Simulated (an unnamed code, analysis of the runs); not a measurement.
## (CH2)2 chain with isocyanide ends, between Au electrodes: current against bias, fitted and tested on a withheld row

System: (CH2)2 chain with isocyanide ends, between Au electrodes, 74 Au, 4 C, 2 N and 4 H in the cell. Electrodes: Au; the apex atoms were set 9.894 Å apart; the free molecule is [C-]#[N+]CC[N+]#[C-]. Cell as run: a = 8.825, b = 8.825, c = 31.173 Å, angles 90.0, 90.0, 60.0°, 84 atoms. From the study “A homologous series of junctions, from (CH2)2 chain with isocyanide ends, between Au (111) faces with adatoms”.

Method: DFT PBE, plane waves, PAW; relaxation of a junction, electrodes held but for their tips; Landauer integrals over the computed T(E), interpolated linearly between its energies (unnamed code). Semilocal functionals put a molecule's frontier levels too near the Fermi level, so conductances off resonance usually come out too high. The mesh of 4 × 4 points across the current is coarse: where the lead's channel count steps, T(E) can show bumps that belong to the mesh. Spin-orbit coupling is left out, which matters for the bands of heavy atoms.

Current from the zero-bias T(E). The two levels move by half the bias each and T(E) is held rigid.

The table, with one value held back:

```
bias (V)  current (μA)
       0       0.00000
     0.1             ?
     0.2       0.01728
     0.3       0.02646
     0.4       0.03658
     0.5       0.04836
     0.6       0.06112
     0.7       0.07345
     0.8       0.08580
```

What current should the row at bias = 0.1 V hold? Fit a suitable law to the other rows.

**Law.** With a transmission fixed at zero bias and a window split evenly, the current is odd in the bias: the first term is the conductance and the next ones follow the change of the transmission across the window. In symbols, I = c1 V + c3 V³ + c5 V⁵, with current in μA.

**Fit.** Least squares on 7 rows gives c1 = 0.0820614, c3 = 0.0720085 and c5 = -0.051034.

```
bias (V)  computed       fit  computed − fit
     0.2   0.01728  0.016972        0.000308
     0.3   0.02646  0.026439        0.000021
     0.4   0.03658  0.036911       -0.000331
     0.5   0.04836  0.048437       -0.000077
     0.6   0.06112  0.060822        0.000298
     0.7   0.07345  0.073565       -0.000115
     0.8   0.08580  0.085795        0.000005
```

In this fit the linear term is a conductance of 0.00106 G₀ (G₀ = 77.48 μS).

**Prediction.** At bias = 0.1 V the law predicts 0.008278 μA. The computed value is 0.00855 μA, 0.000272 above the prediction. The row lies between zero, where the law vanishes, and the first fitted row, so this is an interpolation. The miss is 1.3 times the rms residual of the fit, 0.000211.

The run (unnamed code, SCF, transmission and DOS, PBE, H2Au37C2N, 84 atoms, k-mesh 4×4×1, cutoff 420 eV) took 4 min on 1 × NVIDIA GB200 (shared by up to 2 runs) with 16 threads of Arm Neoverse V2, shared host.

[Logs are printed without paths, hosts, clocks, repeated set-up lines and the standing remarks that a program may print on its own settings, such as how far it seeks lower states.]

[Hosts, paths, dates, database ids (printed as entryN), source tags and the programs' standing remarks are cut or masked in the printed files.]
